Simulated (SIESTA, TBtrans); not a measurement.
**21 atomic layers of GaSb(001), Sb-terminated, between W(100) leads (relaxed at zero bias, lead layers held): electron transport**

Aim: how much does the transmission of 21 atomic layers of GaSb(001), Sb-terminated, between W(100) leads (relaxed at zero bias, lead layers held) hang on the level of theory, and what does each level cost? The current runs along the third cell vector; the first and last atoms are layers of the leads.

Program: SIESTA 5.4.2 and TBtrans 5.4.2. Level of theory: PBE, numerical atomic orbitals (DZP), PseudoDojo norm-conserving files converted to PSML; other levels are named step by step, in the first sound run; inputs show where later runs differ. Results are calculated unless marked as measured.

## (1) The structure

The cell holds 47 atoms: 26 W, 11 Sb and 10 Ga. Its edges and angles: a = 4.497 Å, b = 4.497 Å, c = 53.789 Å, α = 90.0°, β = 90.0°, γ = 90.0°. Regions: left electrode layer, 8 atoms (8 W); scattering region, 31 atoms (10 W, 11 Sb and 10 Ga); right electrode layer, 8 atoms (8 W). The structure's axis is c.

## (2) Relaxation with the leads held

Contact distances set the coupling to the leads, so they are relaxed before any transport step; the lead layers are held so that they stay copies of the electrode cell.

RELAX.fdf

```
SystemLabel RELAX
NumberOfAtoms 47
NumberOfSpecies 3
%block ChemicalSpeciesLabel
  1 74 W
  2 51 Sb
  3 31 Ga
%endblock ChemicalSpeciesLabel
LatticeConstant 1.0 Ang
%block LatticeVectors
  4.497199 0.000000 0.000000
  0.000000 4.497199 0.000000
  0.000000 0.000000 53.788821
%endblock LatticeVectors
AtomicCoordinatesFormat Ang
%block AtomicCoordinatesAndAtomicSpecies
  0.000000 0.000000 0.795000 1
  2.248600 2.248600 0.795000 1
  2.248600 0.000000 2.385000 1
  0.000000 2.248600 2.385000 1
  0.000000 0.000000 3.975000 1
  2.248600 2.248600 3.975000 1
  2.248600 0.000000 5.565000 1
  0.000000 2.248600 5.565000 1
  0.000000 0.000000 7.155000 1
  2.248600 2.248600 7.155000 1
  2.248600 0.000000 8.745000 1
  0.000000 2.248600 8.745000 1
  0.000000 0.000000 10.864410 2
  2.248600 0.000000 12.387910 3
  2.248600 2.248600 13.911410 2
  0.000000 2.248600 15.434910 3
  0.000000 0.000000 16.958410 2
  2.248600 0.000000 18.481910 3
  2.248600 2.248600 20.005410 2
  0.000000 2.248600 21.528910 3
  0.000000 0.000000 23.052410 2
  2.248600 0.000000 24.575910 3
  2.248600 2.248600 26.099410 2
  0.000000 2.248600 27.622910 3
  0.000000 0.000000 29.146410 2
  2.248600 0.000000 30.669910 3
  2.248600 2.248600 32.193410 2
  0.000000 2.248600 33.716910 3
  0.000000 0.000000 35.240410 2
  2.248600 0.000000 36.763910 3
  2.248600 2.248600 38.287410 2
  0.000000 2.248600 39.810910 3
  0.000000 0.000000 41.334410 2
  2.248600 0.000000 43.453821 1
  0.000000 2.248600 43.453821 1
  0.000000 0.000000 45.043821 1
  2.248600 2.248600 45.043821 1
  2.248600 0.000000 46.633821 1
  0.000000 2.248600 46.633821 1
  0.000000 0.000000 48.223821 1
  2.248600 2.248600 48.223821 1
  2.248600 0.000000 49.813821 1
  0.000000 2.248600 49.813821 1
  0.000000 0.000000 51.403821 1
  2.248600 2.248600 51.403821 1
  2.248600 0.000000 52.993821 1
  0.000000 2.248600 52.993821 1
%endblock AtomicCoordinatesAndAtomicSpecies
XC.Functional GGA
XC.Authors PBE
PAO.BasisSize DZP
PAO.EnergyShift 0.01 Ry
PAO.SplitNorm 0.15
Mesh.Cutoff 200 Ry
ElectronicTemperature 1200 K
Spin non-polarized
MaxSCFIterations 100
SCF.MustConverge false
SCF.DM.Tolerance 0.001
SCF.H.Tolerance 0.01 eV
SCF.Mixer.Method Pulay
SCF.Mixer.Weight 0.1
SCF.Mixer.History 8
WriteMullikenPop 1
%block kgrid.MonkhorstPack
  3 0 0 0.0
  0 3 0 0.0
  0 0 1 0.0
%endblock kgrid.MonkhorstPack
MD.TypeOfRun Broyden
MD.Steps 14
MD.MaxForceTol 0.1 eV/Ang
MD.MaxDispl 0.15 Ang
Geometry.Must.Converge false
WriteForces true
WriteMDXmol true
%block Geometry.Constraints
  atom [1 -- 8]
  atom [40 -- 47]
%endblock Geometry.Constraints
```

Launch:

```sh
OMP_NUM_THREADS=1 mpirun -n 4 siesta RELAX.fdf > relax.out
```

Output:

```text
[set-up: chosen lines alone; mixer, timer, moment and ruler lines and repeats of a warning are left out throughout]
                           *  WELCOME TO SIESTA  *
reinit: Reading from file RELAX.fdf
reinit: System Label: RELAX
Semicore shell(s) with  8 electrons included in the valence for W
Semicore shell(s) with 10 electrons included in the valence for Sb
Semicore shell(s) with 10 electrons included in the valence for Ga
%block PAO.Basis                 # Define Basis set
# WARNING: This information might be incomplete!
W                     5                    # Species label, number of l-shells
 n=5   0   1                         # n, l, Nzeta
   2.777
   1.000
 n=6   0   2                         # n, l, Nzeta
   6.681      4.937
   1.000      1.000
 n=5   1   1                         # n, l, Nzeta
   3.293
   1.000
 n=6   1   1                         # n, l, Nzeta
   6.681
   1.000
 n=5   2   2                         # n, l, Nzeta
   5.647      3.913
   1.000      1.000
Sb                    4                    # Species label, number of l-shells
 n=5   0   2                         # n, l, Nzeta
   5.307      3.824
   1.000      1.000
 n=5   1   2                         # n, l, Nzeta
   6.817      4.987
   1.000      1.000
 n=4   2   1                         # n, l, Nzeta
   3.101
   1.000
 n=5   2   1                         # n, l, Nzeta
   6.817
   1.000
Ga                    4                    # Species label, number of l-shells
 n=4   0   2                         # n, l, Nzeta
   5.761      4.135
   1.000      1.000
 n=4   1   2                         # n, l, Nzeta
   7.969      5.866
   1.000      1.000
 n=3   2   1                         # n, l, Nzeta
   3.094
   1.000
 n=4   2   1                         # n, l, Nzeta
   7.969
   1.000
%endblock PAO.Basis
siesta: System type = bulk
initatomlists: Number of atoms, orbitals, and projectors:     47   872  1210
redata: Spin configuration                          = none
redata: Mesh Cutoff                                 =   200.0000 Ry
redata: Max. number of SCF Iter                     =      100
Total number of electrons:   659.000000
siesta: k-grid: Number of k-points = 5
  [ 1 -- 8 ]
  [ 40 -- 47 ]
                        Begin Broyden opt. move =      0
Attempting to read DM from file... Failed...
InitMesh: MESH = 40 x 40 x 480 = 768000
InitMesh: Mesh cutoff (required, used) =   200.000   218.644 Ry
[...]
iscf     Eharris(eV)        E_KS(eV)     FreeEng(eV)     dDmax    Ef(eV) dHmax(eV)
   scf:    1  -100368.257395  -101230.992757  -101231.873790  1.060192 -2.536509145.909572
   scf:    2  1072472.722857   282165.386938   282164.745578  3.762259 -7.307194**********
   scf:    3   -88758.670126  -101485.834970  -101486.443244  3.806326 -2.995181 95.052239
   scf:    4  -101605.171328  -101575.508171  -101576.290069  0.135356 -2.854043 60.379460
   scf:    5  -101615.487101  -101610.101636  -101610.682004  0.106151 -2.918905 46.845967
   scf:    6  -101631.398416  -101625.352039  -101625.994635  0.088243 -2.951575 34.505650
   scf:    7  -101634.379187  -101632.777385  -101633.436781  0.052109 -2.965998 27.125663
   scf:    8  -101651.333896  -101644.899189  -101645.583037  0.082802 -3.108696 10.545989
   scf:    9  -101650.204463  -101649.761317  -101650.456501  0.108138 -3.382252  7.060982
   scf:   10  -101650.873486  -101650.835710  -101651.513101  0.024806 -3.424458  3.390799
   scf:   11  -101651.010626  -101650.995866  -101651.679210  0.018524 -3.453657  3.339797
   scf:   12  -101650.447716  -101650.971480  -101651.654502  0.013607 -3.455506  3.949533
[... 115 or more further cycles, with the geometry moves between them ...]
   scf:    2    82941.409050   -40304.713084   -40305.662324  3.757301 -4.506429**********
   scf:    3  -101547.264153  -101571.149167  -101571.726439  3.756462 -3.495101 58.125071
   scf:    4  -101656.847618  -101651.544316  -101652.158469  0.152191 -3.444425  4.252707
   scf:    5  -101651.317223  -101651.849752  -101652.457903  0.013588 -3.415158  4.606964
   scf:    6  -101651.862394  -101651.897383  -101652.508394  0.005604 -3.417830  4.553562
   scf:    7  -101652.126941  -101652.060865  -101652.674157  0.006785 -3.418242  3.674636
   scf:    8  -101652.219126  -101652.151761  -101652.766935  0.001798 -3.421067  2.812984
   scf:    9  -101652.298527  -101652.232324  -101652.848085  0.001528 -3.426496  1.988810
   scf:   10  -101652.338710  -101652.301974  -101652.918692  0.001927 -3.434777  0.726871
   scf:   11  -101652.312779  -101652.312823  -101652.929698  0.000831 -3.440034  0.016954
   scf:   12  -101652.312803  -101652.312816  -101652.929714  0.000091 -3.439994  0.021534
   scf:   13  -101652.312845  -101652.312833  -101652.929731  0.000152 -3.440065  0.007830
SCF Convergence by DM+H criterion
max |DM_out - DM_in|         :     0.0001521028
max |H_out - H_in|      (eV) :     0.0078302065
SCF cycle converged after 13 iterations
[...]
siesta: E_KS(eV) =          -101652.3128
[...]
Max    0.076468    constrained
[...]
outcoor: Relaxed atomic coordinates (Ang):
[...]
siesta: Final energy (eV):
siesta:  Band Struct. =  -17674.693838
siesta:       Kinetic =   47269.814504
siesta:       Hartree =  250126.156743
siesta:         Edftu =       0.000000
siesta:       Eso     =       0.000000
siesta:    Ext. field =       0.000000
siesta:         Exch. =  -22726.511797
siesta:         Corr. =   -1477.189759
siesta:     Bulk bias =       0.000000
siesta:   Exch.-corr. =  -24203.701556
siesta:  Ion-electron = -549330.358354
siesta:       Ion-ion =  174485.775831
siesta:       Ekinion =       0.000000
siesta: D3 dispersion =       0.000000
siesta:         Total = -101652.312833
siesta:         Fermi =      -3.440065
[...]
WARNING: BASIS_ENTHALPY and BASIS_HARRIS_ENTHALPY files are deprecated. They will be removed in future releases.
[...]
Job completed
Job completed
```

Elapsed: 17 min, on 4 MPI ranks of Arm Neoverse V2, shared host; peak memory 1.4 GiB.

The steps of the relaxation:

| step | energy less that of the first step (eV) |
| --- | --- |
| 1 | 0.0000 |
| 2 | -0.2453 |
| 3 | -0.7772 |
| 4 | -0.9436 |
| 5 | -0.9696 |
| 6 | -1.0224 |
| 7 | -1.0403 |
| 8 | -1.0588 |
| 9 | -1.0647 |
| 10 | -1.0633 |

The atoms that moved most (Å):

| atom | dx | dy | dz | length |
| --- | --- | --- | --- | --- |
| Sb13 | 0.000 | 0.000 | -0.412 | 0.412 |
| Sb33 | 0.000 | 0.000 | 0.406 | 0.406 |
| Ga14 | 0.000 | 0.000 | -0.076 | 0.076 |
| Ga32 | 0.000 | 0.000 | 0.075 | 0.075 |
| W34 | 0.000 | 0.000 | 0.065 | 0.065 |
| W12 | 0.000 | 0.000 | -0.063 | 0.063 |
| W10 | 0.000 | 0.000 | 0.051 | 0.051 |
| W37 | 0.000 | 0.000 | -0.051 | 0.051 |

Numbers from this step:

- free energy: -101652.9297 eV
- Fermi energy: -3.440 eV
- orbitals: 872
- largest force component on a free atom: 0.07647 eV/Å
- geometry steps: 11

The path lists 10 of the run's 11 geometries; the energy of the last one is missing from the table. From the first geometry to the last the energy changes by -1.07 eV.

## (3) Bulk run of the lead

This step: PBE, numerical atomic orbitals (DZP), PseudoDojo norm-conserving files converted to PSML; periodic bulk run (SIESTA 5.4.2).

System of this step: principal layer of the lead. The cell holds 8 atoms: 8 W. Cell: a = 4.497 Å, b = 4.497 Å, c = 6.360 Å, α = 90.0°, β = 90.0°, γ = 90.0°. The structure's axis is c.

The half-infinite leads enter through self-energies, which come from the Hamiltonian of one bulk principal layer. This run also gives the lead's Fermi level, to which the junction is matched.

ELEC.fdf

```
SystemLabel ELEC
NumberOfAtoms 8
NumberOfSpecies 3
%block ChemicalSpeciesLabel
  1 74 W
  2 51 Sb
  3 31 Ga
%endblock ChemicalSpeciesLabel
LatticeConstant 1.0 Ang
%block LatticeVectors
  4.497199 0.000000 0.000000
  0.000000 4.497199 0.000000
  0.000000 0.000000 6.360000
%endblock LatticeVectors
AtomicCoordinatesFormat Ang
%block AtomicCoordinatesAndAtomicSpecies
  0.000000 0.000000 0.795000 1
  2.248600 2.248600 0.795000 1
  2.248600 0.000000 2.385000 1
  0.000000 2.248600 2.385000 1
  0.000000 0.000000 3.975000 1
  2.248600 2.248600 3.975000 1
  2.248600 0.000000 5.565000 1
  0.000000 2.248600 5.565000 1
%endblock AtomicCoordinatesAndAtomicSpecies
XC.Functional GGA
XC.Authors PBE
PAO.BasisSize DZP
PAO.EnergyShift 0.01 Ry
PAO.SplitNorm 0.15
Mesh.Cutoff 300 Ry
ElectronicTemperature 300 K
Spin non-polarized
MaxSCFIterations 200
SCF.MustConverge true
SCF.DM.Tolerance 0.0001
SCF.H.Tolerance 0.001 eV
SCF.Mixer.Method Pulay
SCF.Mixer.Weight 0.05
SCF.Mixer.History 10
WriteMullikenPop 1
%block kgrid.MonkhorstPack
  6 0 0 0.0
  0 6 0 0.0
  0 0 16 0.0
%endblock kgrid.MonkhorstPack
Diag.ParallelOverK true
TS.HS.Save true
TS.DE.Save true
```

Launch:

```sh
OMP_NUM_THREADS=1 mpirun -n 4 siesta ELEC.fdf > periodic.lead.out
```

Output:

```text
[set-up: chosen lines alone; mixer, timer, moment and ruler lines and repeats of a warning are left out throughout]
                           *  WELCOME TO SIESTA  *
reinit: Reading from file ELEC.fdf
reinit: System Label: ELEC
Semicore shell(s) with  8 electrons included in the valence for W
Semicore shell(s) with 10 electrons included in the valence for Sb
Semicore shell(s) with 10 electrons included in the valence for Ga
%block PAO.Basis                 # Define Basis set
# WARNING: This information might be incomplete!
W                     5                    # Species label, number of l-shells
 n=5   0   1                         # n, l, Nzeta
   2.777
   1.000
 n=6   0   2                         # n, l, Nzeta
   6.681      4.937
   1.000      1.000
 n=5   1   1                         # n, l, Nzeta
   3.293
   1.000
 n=6   1   1                         # n, l, Nzeta
   6.681
   1.000
 n=5   2   2                         # n, l, Nzeta
   5.647      3.913
   1.000      1.000
Sb                    4                    # Species label, number of l-shells
 n=5   0   2                         # n, l, Nzeta
   5.307      3.824
   1.000      1.000
 n=5   1   2                         # n, l, Nzeta
   6.817      4.987
   1.000      1.000
 n=4   2   1                         # n, l, Nzeta
   3.101
   1.000
 n=5   2   1                         # n, l, Nzeta
   6.817
   1.000
Ga                    4                    # Species label, number of l-shells
 n=4   0   2                         # n, l, Nzeta
   5.761      4.135
   1.000      1.000
 n=4   1   2                         # n, l, Nzeta
   7.969      5.866
   1.000      1.000
 n=3   2   1                         # n, l, Nzeta
   3.094
   1.000
 n=4   2   1                         # n, l, Nzeta
   7.969
   1.000
%endblock PAO.Basis
siesta: System type = bulk
initatomlists: Number of atoms, orbitals, and projectors:      8   152   256
redata: Spin configuration                          = none
redata: Mesh Cutoff                                 =   300.0000 Ry
redata: Max. number of SCF Iter                     =      200
Total number of electrons:   112.000000
siesta: k-grid: Number of k-points = 312
Attempting to read DM from file... Failed...
InitMesh: MESH = 48 x 48 x 72 = 165888
InitMesh: Mesh cutoff (required, used) =   300.000   314.848 Ry
[...]
iscf     Eharris(eV)        E_KS(eV)     FreeEng(eV)     dDmax    Ef(eV) dHmax(eV)
   scf:    1   -16476.007935   -16500.896190   -16500.900417  1.044238 -1.955937  5.315237
   scf:    2   -16502.315312   -16501.611034   -16501.615949  0.023557 -2.026431  4.903682
   scf:    3   -16508.234701   -16505.693063   -16505.698401  0.251295 -2.965513  0.025599
   scf:    4   -16505.693938   -16505.694057   -16505.699251  0.006399 -2.942671  0.096520
   scf:    5   -16505.695919   -16505.695063   -16505.700224  0.009257 -2.963990  0.009950
   scf:    6   -16505.695061   -16505.695062   -16505.700224  0.000090 -2.963917  0.010441
   scf:    7   -16505.695079   -16505.695072   -16505.700236  0.000881 -2.967606  0.000272
   scf:    8   -16505.695072   -16505.695072   -16505.700236  0.000012 -2.967636  0.000286
SCF Convergence by DM+H criterion
max |DM_out - DM_in|         :     0.0000118398
max |H_out - H_in|      (eV) :     0.0002859926
SCF cycle converged after 8 iterations
[...]
siesta: E_KS(eV) =           -16505.6951
[...]
Max    0.000010    constrained
[...]
siesta: Final energy (eV):
siesta:  Band Struct. =   -3528.795237
siesta:       Kinetic =    4407.128239
siesta:       Hartree =    1755.997812
siesta:         Edftu =       0.000000
siesta:       Eso     =       0.000000
siesta:    Ext. field =       0.000000
siesta:         Exch. =   -3359.630577
siesta:         Corr. =    -244.122863
siesta:     Bulk bias =       0.000000
siesta:   Exch.-corr. =   -3603.753441
siesta:  Ion-electron =   -8968.700015
siesta:       Ion-ion =  -10096.367668
siesta:       Ekinion =       0.000000
siesta: D3 dispersion =       0.000000
siesta:         Total =  -16505.695072
siesta:         Fermi =      -2.967636
[...]
WARNING: BASIS_ENTHALPY and BASIS_HARRIS_ENTHALPY files are deprecated. They will be removed in future releases.
[...]
Mulliken Atomic Populations:
Atom #   charge [q] valence [e]  Species
     1    -0.000000   14.000000  W
     2     0.000001   13.999999  W
     3    -0.000000   14.000000  W
     4    -0.000000   14.000000  W
     5    -0.000000   14.000000  W
     6     0.000001   13.999999  W
     7    -0.000000   14.000000  W
     8    -0.000000   14.000000  W
--------------------
 Total     0.000000
[...]
Job completed
Job completed
```

Elapsed: 20 s, on 4 MPI ranks; peak memory 0.88 GiB.

This step gave:

```yaml
free_energy: -16505.7002 eV
fermi_energy: -2.968 eV
orbitals: 152
largest_coupling_past_the_next_principal_layer: 0 eV
```

SIESTA lists orbital radii in bohr. The longest on the lead's atoms, 6.68 bohr, is 3.54 Å, so two such orbitals overlap up to 7.07 Å; the nearest atoms of layers two apart are 8.26 Å apart. The projectors of the pseudopotentials let the Hamiltonian reach a little farther than the overlap.

The open system couples each principal layer to its neighbours alone. The stored Hamiltonian has no element past the next layer.

(Continued in part 2 of 3.)

[Logs are printed without paths, hosts, clocks, repeated set-up lines and the standing remarks that a program may print on its own settings, such as how far it seeks lower states.]

[Hosts, paths, dates, database ids (printed as entryN), source tags and the programs' standing remarks are cut or masked in the printed files.]

[The hand estimate by Mott's formula is printed only where it lies within 25 % of the full integral.]
